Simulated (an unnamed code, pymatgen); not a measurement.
# Simulating diffraction from CaCrGeH

Aim: the powder lines of CaCrGeH, from the structure by a short script. A made-up structure: cell and coordinates come from a PBEsol relaxation of a made-up starting structure.

Library: pymatgen 2026.9.24; kinematic powder X-ray diffraction, neutral independent atoms without anomalous dispersion, Lorentz-polarisation factor of an unpolarised beam without monochromator. For the neutron runs: kinematic powder neutron diffraction, constant wavelength, bound coherent scattering lengths of natural elements, Lorentz factor 1/(sin² θ cos θ), nuclear scattering alone.

## Run 1: Mo Kα (mean) X-rays, λ = 0.71073 Å

Contents of run.py:

```python
from pymatgen.analysis.diffraction.xrd import XRDCalculator
from pymatgen.core import Lattice, Structure

s = Structure.from_spacegroup(
    "P3m1", Lattice.hexagonal(4.31364, 3.89775),
    ["Ge", "Cr", "Ca", "H"],
    [[0, 0, 0.48231],
     [1/3, 2/3, 0.48237],
     [2/3, 1/3, 0.98232],
     [1/3, 2/3, 0.9819]], tol=1e-3)
print(s.composition.formula, "|", len(s), "sites | density %.3f g/cm^3" % s.density)
calc = XRDCalculator(wavelength="MoKa", debye_waller_factors={"Ge": 0.92, "Cr": 1.0, "Ca": 1.01, "H": 2.24})
pat = calc.get_pattern(s, two_theta_range=(2, 30))
print("2theta      d       I   hkl x multiplicity")
for tt, d, i, hkls in zip(pat.x, pat.d_hkls, pat.y, pat.hkls):
    if i >= 2:
        print("%7.3f %7.4f %7.2f  " % (tt, d, i) + " ".join("(" + " ".join(map(str, h["hkl"])) + ")x%d" % h["multiplicity"] for h in hkls))
```

```console
$ python run.py
```

```text
Ca1 Cr1 Ge1 H1 | 4 sites | density 4.381 g/cm^3
2theta      d       I   hkl x multiplicity
 10.462  3.8977   26.73  (0 0 0 1)x2
 10.917  3.7357    7.70  (1 0 -1 0)x6
 15.143  2.6970  100.00  (1 0 -1 1)x12
 18.967  2.1568   65.98  (2 -1 -1 0)x6
 21.013  1.9489   15.90  (0 0 0 2)x2
 21.708  1.8872   22.23  (2 -1 -1 1)x12
 23.737  1.7279    2.23  (1 0 -1 2)x12
 24.358  1.6844   22.99  (2 0 -2 1)x12
 28.453  1.4460   33.25  (2 -1 -1 2)x12
```

It took 1.2 s on 4 threads of Arm Neoverse V2, on a shared host, peak memory 0.16 GiB.

9 lines are printed; the strongest is 101 at 15.14° (d = 2.697 Å).

## Run 2: neutrons of λ = 1.5402 Å

POSCAR:

```
sample
1.0
    4.3136431800     0.0000000000     0.0000000000
   -2.1568215900     3.7357245700     0.0000000000
    0.0000000000     0.0000000000     3.8977469900
Ge Cr Ca H
1 1 1 1
Direct
0.00000000 0.00000000 0.48231000
0.33333333 0.66666667 0.48237000
0.66666667 0.33333333 0.98232000
0.33333333 0.66666667 0.98190000
```

Contents of run.py:

```python
from pymatgen.analysis.diffraction.neutron import NDCalculator
from pymatgen.core import Structure

s = Structure.from_file("POSCAR")
print(s.composition.formula, "|", len(s), "sites | density %.3f g/cm^3" % s.density)
calc = NDCalculator(wavelength=1.5402)
pat = calc.get_pattern(s, two_theta_range=(5, 65))
print("2theta      d       I   hkl x multiplicity")
for tt, d, i, hkls in zip(pat.x, pat.d_hkls, pat.y, pat.hkls):
    if i >= 0.5:
        print("%7.3f %7.4f %7.2f  " % (tt, d, i) + " ".join("(" + " ".join(map(str, h["hkl"])) + ")x%d" % h["multiplicity"] for h in hkls))
```

```console
$ python run.py
```

```text
Ca1 Cr1 Ge1 H1 | 4 sites | density 4.381 g/cm^3
2theta      d       I   hkl x multiplicity
 22.790  3.8977   25.69  (0 0 0 1)x2
 23.793  3.7357   31.25  (1 0 -1 0)x6
 33.182  2.6970  100.00  (1 0 -1 1)x12
 41.839  2.1568   34.30  (2 -1 -1 0)x6
 46.551  1.9489    9.49  (0 0 0 2)x2
 48.168  1.8872   38.79  (2 -1 -1 1)x12
 48.697  1.8679    8.39  (2 0 -2 0)x6
 52.935  1.7279   14.62  (1 0 -1 2)x12
 54.411  1.6844   42.03  (2 0 -2 1)x12
 64.359  1.4460   34.03  (2 -1 -1 2)x12
```

It took 1.3 s on 4 threads of Arm Neoverse V2 (shared host), peak memory 0.16 GiB.

10 lines are printed; the strongest is 101 at 33.18° (d = 2.697 Å).

**Reading.** The cell of run 1 is trigonal, P3m1. In the true structure no condition holds for general hkl: the lattice is primitive. The space group sets no further condition on zones or rows. Absences alone leave P3, P-3, P312, P321, P3m1, P31m, P-31m, P-3m1, P6, P-6, P6/m, P622, P6mm, P-6m2, P-62m and P6/mmm; intensities must choose among them. pymatgen writes hexagonal indices with four numbers and prints one member of each family of equal d, which need not be the member that the centring allows; its multiplicities count absent members too.

[Logs are printed without paths, hosts, clocks, repeated set-up lines and the standing remarks that a program may print on its own settings, such as how far it seeks lower states.]

[A formula made up here can match a known compound.]
